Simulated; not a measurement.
# Simulated STM of Ni(100)-(3x1) missing row

Wanted: filled- and empty-state images of Ni(100)-(3x1) missing row.

Calculated with an electronic-structure code; plane-wave DFT, PBE-D3(BJ), built-in PAW, in the first sound run; inputs show where later runs differ.

## (1) Set-up

The cell holds 11 atoms: 11 Ni. Its edges and angles: a = 7.467 Å, b = 2.489 Å, c = 22.280 Å, α = 90.0°, β = 90.0°, γ = 90.0°. Vacuum lies along c.

As a file:

```cif
data_structure
_symmetry_space_group_name_H-M 'P 1'
_symmetry_Int_Tables_number 1
_cell_length_a 7.4670
_cell_length_b 2.4890
_cell_length_c 22.2800
_cell_angle_alpha 90.000
_cell_angle_beta 90.000
_cell_angle_gamma 90.000
_cell_volume 414.09
loop_
_atom_site_label
_atom_site_type_symbol
_atom_site_fract_x
_atom_site_fract_y
_atom_site_fract_z
_atom_site_occupancy
Ni1 Ni 0.16667 0.50000 0.38151 1
Ni2 Ni 0.50000 0.50000 0.38151 1
Ni3 Ni 0.83333 0.50000 0.38151 1
Ni4 Ni 0.00000 0.00000 0.46050 1
Ni5 Ni 0.33333 0.00000 0.46050 1
Ni6 Ni 0.66667 0.00000 0.46050 1
Ni7 Ni 0.16667 0.50000 0.53950 1
Ni8 Ni 0.50000 0.50000 0.53950 1
Ni9 Ni 0.83333 0.50000 0.53950 1
Ni10 Ni 0.00000 0.00000 0.61849 1
Ni11 Ni 0.33333 0.00000 0.61849 1
```

## (2) Relaxing the slab

The structure is relaxed first, because levels and dipoles at a surface follow the positions of the outer atoms.

File input.yaml:

```yaml
crystal:
  lattice:
    - [7.4670476093, 0.0, 0.0]
    - [0.0, 2.4890158698, 0.0]
    - [0.0, 0.0, 22.28]
  atoms:
    - { symbol: Ni, position: [0.16666667, 0.5, 0.381508079], spin: 0.7 }
    - { symbol: Ni, position: [0.5, 0.5, 0.381508079], spin: 0.7 }
    - { symbol: Ni, position: [0.83333333, 0.5, 0.381508079], spin: 0.7 }
    - { symbol: Ni, position: [0.0, 0.0, 0.460502693], spin: 0.7 }
    - { symbol: Ni, position: [0.33333333, 0.0, 0.460502693], spin: 0.7 }
    - { symbol: Ni, position: [0.66666667, 0.0, 0.460502693], spin: 0.7 }
    - { symbol: Ni, position: [0.16666667, 0.5, 0.539497307], spin: 0.7 }
    - { symbol: Ni, position: [0.5, 0.5, 0.539497307], spin: 0.7 }
    - { symbol: Ni, position: [0.83333333, 0.5, 0.539497307], spin: 0.7 }
    - { symbol: Ni, position: [0.0, 0.0, 0.618491921], spin: 0.7 }
    - { symbol: Ni, position: [0.33333333, 0.0, 0.618491921], spin: 0.7 }
magnetization:
  spin_polarized: true
kpoints:
  mp_grid: { grid: [4, 11, 1] }
hamiltonian:
  xc: pbe
  dispersion: d3bj
scf:
  occupations: { method: fermi_dirac, width: 0.1 }
  convergence: { dr2_threshold: 1.0e-08 }
efield:
  axis: 3
  dipole_correction: true
  ramp_position: 0.97
  ramp_width: 0.06
relax:
  f_tol: 0.015
  max_steps: 90
  constraints: [{ sites: [0, 1, 2, 3, 4, 5] }]
output:
  write_potential: true
  write_density: true
  volumetric_format: npy
```

Run with:

```bash
> dft run input.yaml --threads 4 --pin off --max-ram 12288MiB --backend cpu --events-out ev --progress --plain --runs-dir out
```

Numbers of over 12 decimals in the logs are rounded to 6 here.

Log:

```text
Engine: dft, aarch64-unknown-linux-gnu
Pseudopotentials: kind: paw
Pseudopotential: Ni, paw, valence charge 18, recommended cutoff 420 eV (normal), Ni.paw
Functional definition: PBE
  parameter kappa = 0.804
  parameter beta = 0.066725
  exchange = pbe_x(kappa = kappa, mu = beta*pi^2/3)
  correlation = pbe_c(beta = beta)
Crystal: 11 atoms, lattice volume = 414.087 Å³
Basis set: ecut = 420 eV, 8107 PW (Γ), exchange–correlation on 100×36×300 points (8 copies of the dense FFT grid, shifted against one another)
Bands: 124, of which v1, the nominal top of the filled ones, is band 99 counted from 1 (98 counted from 0)
Symmetry: 4 space group operations
k-points: 18 of 44
Non-local potential: Ni, projectors of the file, l = 0: 3, l = 1: 2, l = 2: 3, l = 3: 1
PAW form: soft (Blöchl's): semilocal exchange-correlation on the pseudo side does not see the compensation charge
PAW one-centre angular grid: Ni, 590 points (default); XC on 64 Gauss nodes
Initial density: superposition of atomic densities (neutral atoms: chi_scale 0, normalization atom)
Starting moments: Σ|m| = 7.7 μB on 11 of 11 sites
Initial wavefunctions: pseudopotential atomic-orbital guess
Functional: x = pbe(κ = 0.804, μ = 0.219515), c = pbe(β = 0.066725)
SCF iter   1: F=—  HF=-64223.796092 eV  |F-HF|=—  |Δ(HF+E_count)|=         —  Δρ=2.12e-2 (↑1.68e-2 ↓2.12e-2)  dr2=1.13e1  dr2_m=7.59e-1  M=8.296 μB ∫|m|=8.681 μB  β_m=1.00  ethr=3.10e-3  p=0.000 e·Å  D=2.23e-8 V/Å  ΔV_dip=-0.00 eV  dr2_dipole=7.08e-2  V_vac-E_F(+/−)=7.06/7.06 eV  ⟨swp⟩=9.9  Hψ=22231  notcnv=0  defer=203
Mixer restart at iter 1: flushing history
efield: sawtooth ramp at fractional position 0.9700 (set: `efield.ramp_position`, or a place that a band, a saddle search or an elastic batch's reference lends), width 0.0600; the density the first Hamiltonian is built on has a dipole p = 0.000 e·Å; the dipole correction subtracts the counter field D = 2.23e-8 V/Å, which shifts the + side's vacuum level by -0.00 eV against the − side's; the planar-averaged density in the ramp window peaks in size at 2.4e-5 e/Å³
preconditioner: auto → LDOS  [metal: Δε(μ)=0.002 eV  Ē_g=6.787 eV  σ=0.100 eV  W_gap=0.00  n_scr=76 (ndim 8)  ℏωp=19.1 eV  f_vac=0.627  D(μ)=24.05/eV (n_scr^D=254)]
spin=Collinear: LDOS preconditioning applied to the charge; magnetization (m = ρ↑ − ρ↓) channel mixes plain (no charge-response kernel on spin).
SCF iter   2: F=—  HF=-64225.944038 eV  |F-HF|=—  |Δ(HF+E_count)|=    2.15e0  Δρ=1.31e-2 (↑1.31e-2 ↓1.01e-2)  dr2=2.63e0  dr2_m=1.72e-2  M=8.228 μB ∫|m|=8.941 μB  β_m=0.34  ethr=3.10e-3  p=0.015 e·Å  D=6.42e-3 V/Å  ΔV_dip=-0.14 eV  dr2_dipole=3.39e-2  V_vac-E_F(+/−)=6.07/6.21 eV  ⟨swp⟩=2.4  Hψ=7544  notcnv=0  defer=324
density mixer auto → msr1: a metal under ldos (density of states about μ 3.94 of a free-electron gas's, 76 screened modes)
SCF iter   3: F=—  HF=-64230.527168 eV  |F-HF|=—  |Δ(HF+E_count)|=    4.58e0  Δρ=4.48e-3 (↑3.71e-3 ↓4.48e-3)  dr2=3.87e-1  dr2_m=5.50e-3  M=8.235 μB ∫|m|=9.064 μB  β_m=0.43  ethr=1.33e-3  p=0.023 e·Å  D=9.91e-3 V/Å  ΔV_dip=-0.22 eV  dr2_dipole=9.81e-3  V_vac-E_F(+/−)=5.47/5.69 eV  ⟨swp⟩=3.1  Hψ=7247  notcnv=0  defer=316
SCF iter   4: F=—  HF=-64233.650332 eV  |F-HF|=—  |Δ(HF+E_count)|=    3.12e0  Δρ=6.57e-3 (↑3.87e-3 ↓6.57e-3)  dr2=2.98e-1  dr2_m=1.34e-2  M=8.072 μB ∫|m|=9.042 μB  β_m=0.71  ethr=1.95e-4  p=0.030 e·Å  D=1.31e-2 V/Å  ΔV_dip=-0.29 eV  dr2_dipole=4.32e-4  V_vac-E_F(+/−)=4.98/5.27 eV  ⟨swp⟩=2.4  Hψ=7331  notcnv=0  defer=318
SCF iter   5: F=—  HF=-64234.936277 eV  |F-HF|=—  |Δ(HF+E_count)|=         —  Δρ=5.62e-3 (↑3.03e-3 ↓5.62e-3)  dr2=1.40e-1  dr2_m=3.24e-2  M=7.657 μB ∫|m|=8.709 μB  β_m=0.71  ethr=1.50e-4  p=0.029 e·Å  D=1.25e-2 V/Å  ΔV_dip=-0.28 eV  dr2_dipole=2.86e-4  V_vac-E_F(+/−)=4.70/4.97 eV  ⟨swp⟩=2.6  Hψ=8459  notcnv=0  defer=322
SCF iter   6: F=—  HF=-64234.941471 eV  |F-HF|=—  |Δ(HF+E_count)|=   5.19e-3  Δρ=5.24e-3 (↑2.00e-3 ↓5.24e-3)  dr2=1.22e-1  dr2_m=1.26e-2  M=7.543 μB ∫|m|=8.578 μB  β_m=0.61  ethr=7.08e-5  p=0.031 e·Å  D=1.37e-2 V/Å  ΔV_dip=-0.31 eV  dr2_dipole=5.51e-5  V_vac-E_F(+/−)=4.66/4.97 eV  ⟨swp⟩=2.1  Hψ=8050  notcnv=0  defer=353
SCF iter   7: F=—  HF=-64234.917225 eV  |F-HF|=—  |Δ(HF+E_count)|=   2.42e-2  Δρ=1.30e-3 (↑1.10e-3 ↓1.30e-3)  dr2=1.25e-2  dr2_m=8.80e-4  M=7.592 μB ∫|m|=8.630 μB  β_m=0.59  ethr=6.17e-5  p=0.030 e·Å  D=1.32e-2 V/Å  ΔV_dip=-0.30 eV  dr2_dipole=9.30e-6  V_vac-E_F(+/−)=4.62/4.92 eV  ⟨swp⟩=2.0  Hψ=6907  notcnv=0  defer=334
SCF iter   8: F=—  HF=-64234.915411 eV  |F-HF|=—  |Δ(HF+E_count)|=   1.81e-3  Δρ=5.51e-4 (↑2.44e-4 ↓5.51e-4)  dr2=1.48e-3  dr2_m=2.78e-4  M=7.569 μB ∫|m|=8.603 μB  β_m=0.62  ethr=6.32e-6  p=0.031 e·Å  D=1.35e-2 V/Å  ΔV_dip=-0.30 eV  dr2_dipole=2.97e-5  V_vac-E_F(+/−)=4.61/4.91 eV  ⟨swp⟩=3.0  Hψ=9669  notcnv=0  defer=346
SCF iter   9: F=—  HF=-64234.915579 eV  |F-HF|=—  |Δ(HF+E_count)|=   1.68e-4  Δρ=2.92e-4 (↑1.63e-4 ↓2.92e-4)  dr2=4.49e-4  dr2_m=7.05e-5  M=7.562 μB ∫|m|=8.600 μB  β_m=0.57  ethr=7.50e-7  p=0.032 e·Å  D=1.38e-2 V/Å  ΔV_dip=-0.31 eV  dr2_dipole=2.29e-6  V_vac-E_F(+/−)=4.58/4.89 eV  ⟨swp⟩=2.1  Hψ=7931  notcnv=0  defer=347
SCF iter  10: F=—  HF=-64234.915456 eV  |F-HF|=—  |Δ(HF+E_count)|=   1.23e-4  Δρ=7.55e-5 (↑7.41e-5 ↓7.55e-5)  dr2=4.44e-5  dr2_m=8.33e-6  M=7.560 μB ∫|m|=8.602 μB  β_m=0.56  ethr=2.27e-7  p=0.032 e·Å  D=1.39e-2 V/Å  ΔV_dip=-0.31 eV  dr2_dipole=2.59e-6  V_vac-E_F(+/−)=4.57/4.88 eV  ⟨swp⟩=2.1  Hψ=7958  notcnv=0  defer=345
SCF iter  11: F=—  HF=-64234.915502 eV  |F-HF|=—  |Δ(HF+E_count)|=   4.59e-5  Δρ=4.93e-5 (↑3.71e-5 ↓4.93e-5)  dr2=1.41e-5  dr2_m=1.97e-6  M=7.561 μB ∫|m|=8.603 μB  β_m=0.50  ethr=2.24e-8  p=0.032 e·Å  D=1.39e-2 V/Å  ΔV_dip=-0.31 eV  dr2_dipole=7.08e-8  V_vac-E_F(+/−)=4.57/4.88 eV  ⟨swp⟩=2.8  Hψ=9083  notcnv=0  defer=344
SCF iter  12: F=—  HF=-64234.915499 eV  |F-HF|=—  |Δ(HF+E_count)|=   3.15e-6  Δρ=2.27e-5 (↑1.39e-5 ↓2.27e-5)  dr2=2.16e-6  dr2_m=4.66e-7  M=7.562 μB ∫|m|=8.604 μB  β_m=0.61  ethr=7.11e-9  p=0.032 e·Å  D=1.40e-2 V/Å  ΔV_dip=-0.31 eV  dr2_dipole=4.59e-9  V_vac-E_F(+/−)=4.57/4.88 eV  ⟨swp⟩=2.6  Hψ=8272  notcnv=0  defer=344
SCF iter  13: F=—  HF=-64234.915501 eV  |F-HF|=—  |Δ(HF+E_count)|=   2.68e-6  Δρ=1.34e-5 (↑5.80e-6 ↓1.34e-5)  dr2=4.38e-7  dr2_m=2.07e-7  M=7.562 μB ∫|m|=8.605 μB  β_m=0.70  ethr=1.09e-9  p=0.032 e·Å  D=1.40e-2 V/Å  ΔV_dip=-0.31 eV  dr2_dipole=1.98e-11  V_vac-E_F(+/−)=4.57/4.88 eV  ⟨swp⟩=2.5  Hψ=7536  notcnv=0  defer=344
[...]
SCF iter   5: F=—  HF=-64235.039835 eV  |F-HF|=—  |Δ(HF+E_count)|=   1.88e-5  Δρ=2.50e-5 (↑2.47e-5 ↓2.50e-5)  dr2=2.76e-6  dr2_m=2.00e-6  M=7.460 μB ∫|m|=8.480 μB  β_m=0.67  ethr=1.15e-8  p=0.025 e·Å  D=1.11e-2 V/Å  ΔV_dip=-0.25 eV  dr2_dipole=4.03e-8  V_vac-E_F(+/−)=4.64/4.88 eV  ⟨swp⟩=2.0  Hψ=6379  notcnv=0  defer=360
SCF iter   6: F=—  HF=-64235.039841 eV  |F-HF|=—  |Δ(HF+E_count)|=   5.46e-6  Δρ=1.81e-5 (↑1.81e-5 ↓1.63e-5)  dr2=3.45e-6  dr2_m=5.87e-7  M=7.461 μB ∫|m|=8.481 μB  β_m=0.60  ethr=1.39e-9  p=0.026 e·Å  D=1.12e-2 V/Å  ΔV_dip=-0.25 eV  dr2_dipole=4.29e-7  V_vac-E_F(+/−)=4.63/4.88 eV  ⟨swp⟩=2.5  Hψ=8373  notcnv=0  defer=360
SCF iter   7: F=—  HF=-64235.039841 eV  |F-HF|=—  |Δ(HF+E_count)|=   4.63e-7  Δρ=1.02e-5 (↑1.02e-5 ↓7.70e-6)  dr2=5.61e-7  dr2_m=1.20e-7  M=7.461 μB ∫|m|=8.481 μB  β_m=0.59  ethr=1.39e-9  p=0.026 e·Å  D=1.12e-2 V/Å  ΔV_dip=-0.25 eV  dr2_dipole=3.95e-11  V_vac-E_F(+/−)=4.63/4.88 eV  ⟨swp⟩=2.3  Hψ=7909  notcnv=0  defer=360
SCF iter   8: F=—  HF=-64235.039841 eV  |F-HF|=—  |Δ(HF+E_count)|=   5.42e-8  Δρ=4.83e-6 (↑2.61e-6 ↓4.83e-6)  dr2=1.25e-7  dr2_m=2.88e-8  M=7.461 μB ∫|m|=8.481 μB  β_m=0.58  ethr=2.83e-10  p=0.026 e·Å  D=1.12e-2 V/Å  ΔV_dip=-0.25 eV  dr2_dipole=1.12e-8  V_vac-E_F(+/−)=4.63/4.88 eV  ⟨swp⟩=2.4  Hψ=7948  notcnv=0  defer=360
SCF iter   9: F=—  HF=-64235.039841 eV  |F-HF|=—  |Δ(HF+E_count)|=   1.12e-7  Δρ=2.13e-6 (↑1.22e-6 ↓2.13e-6)  dr2=5.12e-8  dr2_m=6.75e-9  M=7.461 μB ∫|m|=8.482 μB  β_m=0.59  ethr=6.31e-11  p=0.026 e·Å  D=1.12e-2 V/Å  ΔV_dip=-0.25 eV  dr2_dipole=5.46e-10  V_vac-E_F(+/−)=4.63/4.88 eV  ⟨swp⟩=2.0  Hψ=6342  notcnv=0  defer=360
SCF iter  10: F=—  HF=-64235.039841 eV  |F-HF|=—  |Δ(HF+E_count)|=   2.92e-8  Δρ=1.48e-6 (↑8.52e-7 ↓1.48e-6)  dr2=1.05e-8  dr2_m=2.47e-9  M=7.461 μB ∫|m|=8.482 μB  β_m=0.55  ethr=2.58e-11  p=0.026 e·Å  D=1.12e-2 V/Å  ΔV_dip=-0.25 eV  dr2_dipole=8.13e-10  V_vac-E_F(+/−)=4.63/4.88 eV  ⟨swp⟩=2.0  Hψ=6395  notcnv=0  defer=360
SCF iter  11: F=—  HF=-64235.039841 eV  |F-HF|=—  |Δ(HF+E_count)|=   5.41e-9  Δρ=5.51e-7 (↑5.51e-7 ↓3.46e-7)  dr2=1.98e-9  dr2_m=1.28e-10  M=7.461 μB ∫|m|=8.482 μB  β_m=0.48  ethr=5.30e-12  p=0.026 e·Å  D=1.12e-2 V/Å  ΔV_dip=-0.25 eV  dr2_dipole=1.31e-10  V_vac-E_F(+/−)=4.63/4.88 eV  ⟨swp⟩=2.8  Hψ=8776  notcnv=0  defer=360
SCF iter  12: F=—  HF=-64235.039841 eV  |F-HF|=—  |Δ(HF+E_count)|=  1.38e-10  Δρ=1.61e-6 (↑2.40e-7 ↓1.61e-6)  dr2=1.76e-8  dr2_m=2.00e-9  M=7.461 μB ∫|m|=8.482 μB  β_m=0.45  ethr=1.00e-12  p=0.026 e·Å  D=1.12e-2 V/Å  ΔV_dip=-0.25 eV  dr2_dipole=1.18e-9  V_vac-E_F(+/−)=4.63/4.88 eV  ⟨swp⟩=2.8  Hψ=8595  notcnv=0  defer=360
SCF iter  13: F=-64235.039841 eV  HF=-64235.039841 eV  |F-HF|=7.33e-9  |Δ(HF+E_count)|=  8.73e-10  Δρ=1.10e-6 (↑1.25e-7 ↓1.10e-6)  dr2=8.37e-9  dr2_m=1.02e-9  M=7.461 μB ∫|m|=8.482 μB  ethr=1.00e-12  p=0.026 e·Å  D=1.12e-2 V/Å  ΔV_dip=-0.25 eV  dr2_dipole=8.53e-10  V_vac-E_F(+/−)=4.63/4.88 eV  ⟨swp⟩=5.9  Hψ=24202  notcnv=0
SCF 4 converged in 13 iterations: F = -64235.039841 eV  dr2 = 8.37e-9
relax step   4: F+E_penalty+E_count = -64235.03984116 eV  Δ(F+E_penalty+E_count) = -4.923e-4 eV  max|allowed force component| = 7.648e-3 eV/Å  Δτ_max = 0.0075 Å  (13 SCF iters, accepted)
NSCF: frozen V_eff on 18 k-points
the band table was solved once a step of the walk had ended and its energy, with any forces and stress, was formed, with the checks that follow a solve (23618 applications of the Hamiltonian). They found nothing against the state; the energy, forces and stress were not computed again (output.eigenvalues in the input reference)
WARN: The output density's exchange-correlation potential varies sharply where the density is thin. Do not read a vacuum level from v_tot or v_xc, or from such a field of the output density. On a cell that repeats whose density bears no net charge and no dipole along the vacuum's axis use v_es (v_loc + v_h of the components); under efield.dipole_correction with no amplitude use v_es + v_field, which holds any externa [...]
SCF converged after 13 iterations
Magnetization: 7.4612 μB (102.7306 up, 95.2694 down)
Absolute magnetization: 8.4896 μB (∫|ρ↑−ρ↓|, with the PAW one-centre terms)
Spin contamination: 0.1079 ħ² per cell (⟨S²⟩ above its minimum at these occupations)
Per-site moments (μB) at R_I (Å): [(0.772616, 1.026719), (0.740454, 1.026719), (0.740454, 1.026719), (0.698429, 1.007810), (0.698429, 1.007810), (0.638609, 1.018813), (0.679032, 0.990879), (0.709054, 0.991341), (0.709054, 0.991341), (0.753937, 0.990879), (0.753937, 0.990879)]
Free energy (F): -64235.039841 eV
Harris-Foulkes:  -64235.039841 eV  (|F-HF|=7.33e-9)
Internal energy: -64234.384713 eV  (E = F + TS)
E sigma→0 (E₀):  -64234.712277 eV
Entropy (-TS):   -0.655128 eV (-59.557 meV/atom)
Fermi energy:    1.931387 eV
Dipole field:    D = 0.011242 V/Å  (p = 0.025726 e·Å, saw-weighted, corrected)
Work function:   Φ+ = 4.6336 eV   Φ− = 4.8841 eV
Levels:          The Fermi level and band energies are counted from a zero that moves with the ramp; work functions are not
--- Per-component energies (eV) ---
  E_band       = -6300.415518
  E_kinetic    = 3097.393453
  E_local      = -400323.507905  (includes V_loc(G=0)·N_el)
  E_nonlocal   = 7016.889092
  E_hartree    = 195454.991119
  E_xc         = -921.609843
  E_vxc        = -1187.370117  (∫ρ·V_xc dr)
  E_paw        = -17947.196705  (= ΣΔE_a)
  E_vpaw       = -5814.411034  (= ΣTr[D̂ρ^β])
  E_aug_tail   = 0.005822  (compensation charges beyond the density's cutoff)
  E_efield     = 0.000145  (sawtooth field / dipole correction)
  E_vefield    = 0.614524  (∫n·V_field dr)
  E_ewald      = 149392.065394
  E_disp       = -3.415285  (pairwise vdW)
  E_smearing   = -0.655128  (= −TS)
  E_closure    = 0.000000  (closes the sum)
  Σ components = -64235.039841   (vs F -64235.039841, Δ=0.00e0)
--- Forces (eV/Å), atoms counted from 1 ---
  atom   1  Ni     0.00000000     0.00000000     0.43174489
  atom   2  Ni     0.00084255     0.00000000     0.35251183
  atom   3  Ni    -0.00084255     0.00000000     0.35251183
  atom   4  Ni    -0.17188202     0.00000000    -0.42392098
  atom   5  Ni     0.17188202     0.00000000    -0.42392098
  atom   6  Ni     0.00000000     0.00000000    -0.29631459
  atom   7  Ni     0.00000000     0.00000000    -0.00764800
  atom   8  Ni     0.00381506     0.00000000     0.00504735
  atom   9  Ni    -0.00381506     0.00000000     0.00504735
  atom  10  Ni     0.00075583     0.00000000     0.00244973
  atom  11  Ni    -0.00075583     0.00000000     0.00244973
  max |Σ_I F_I| component: 4.18e-5 eV/Å
--- Band table (eV; the first three rows and the last of 36) ---
  k-point 0 ↑: bands = [... 95 lower, 1.1502, 1.1506, 1.2061, 1.2677, 1.2791, 1.3110, 1.3132, 1.3480, ... 21 higher]
  k-point 1 ↑: bands = [... 95 lower, 1.1225, 1.1451, 1.1534, 1.2478, 1.2523, 1.2645, 1.2985, 1.3307, ... 21 higher]
  k-point 2 ↑: bands = [... 95 lower, 1.0692, 1.1180, 1.1193, 1.2381, 1.2540, 1.2857, 1.3983, 1.4139, ... 21 higher]
  k-point 17 ↓: bands = [... 95 lower, 2.2373, 2.2751, 2.3483, 2.5659, 3.0580, 3.1498, 3.4774, 3.8715, ... 21 higher]
--- Relaxed structure (4 steps of the walk, 4 accepted, 0 SCFs on fresh bases) ---
  F+E_penalty+E_count = -64235.03984116 eV   max|allowed force component| = 7.648e-3 eV/Å
  atoms:
    - { symbol: Ni, position: [0.166667, 0.5, 0.381508079] }
    - { symbol: Ni, position: [0.500000, 0.5, 0.381508079] }
    - { symbol: Ni, position: [0.833333, 0.5, 0.381508079] }
    - { symbol: Ni, position: [1.6666666607429387e-9, 0.0, 0.460503] }
    - { symbol: Ni, position: [0.333333, 0.0, 0.460503] }
    - { symbol: Ni, position: [0.666667, 0.0, 0.460503] }
    - { symbol: Ni, position: [0.166667, 0.5, 0.536560] }
    - { symbol: Ni, position: [0.505743, 0.5, 0.539623] }
    - { symbol: Ni, position: [0.827590, 0.5, 0.539623] }
    - { symbol: Ni, position: [0.00409996, 0.0, 0.610962] }
    - { symbol: Ni, position: [0.329233, 0.0, 0.610962] }
```

It took 6.5 min on 4 threads of Arm Neoverse V1, shared host; peak memory 2 GiB; 26 min of CPU time.

Relaxation path:

```csv
step,energy less that of the first step (eV),largest force component (eV/Å)
1,0.0000,0.6833
2,-0.0769,0.4224
3,-0.1238,0.0508
4,-0.1243,0.0076
```

Forces are held to the 4 operations that the run works with; a distortion that breaks them can't arise in this run.

The atoms that moved most (Å):

```csv
atom,dx,dy,dz,length
Ni10,0.031,0.000,-0.168,0.171
Ni11,-0.031,0.000,-0.168,0.171
Ni7,0.000,0.000,-0.065,0.065
Ni8,0.043,0.000,0.003,0.043
Ni9,-0.043,0.000,0.003,0.043
```

Numbers from this step:

- energy at zero smearing: -64234.7123 eV
- total moment: 7.461 μB
- work function, upper face: 4.634 eV
- work function, lower face: 4.884 eV
- dipole along the normal: 0.02573 e·Å
- step between the vacuum levels: -0.2505 eV

Site moment by atom:

```csv
atom,site moment (μB)
Ni1,0.773
Ni2,0.740
Ni3,0.740
Ni4,0.698
Ni5,0.698
Ni6,0.639
Ni7,0.679
Ni8,0.709
Ni9,0.709
Ni10,0.754
Ni11,0.754
```

The relaxation took 4 steps and lowered the energy by 0.12 eV; the largest force on the free atoms ends at 0.0076 eV/Å.

The work function of the upper face is 4.63 eV.

(Part 1 of 4 ends here.)

[Logs are printed without paths, hosts, clocks, repeated set-up lines and the standing remarks that a program may print on its own settings, such as how far it seeks lower states.]

[Hosts, paths, dates, database ids (printed as entryN), source tags and the programs' standing remarks are cut or masked in the printed files.]
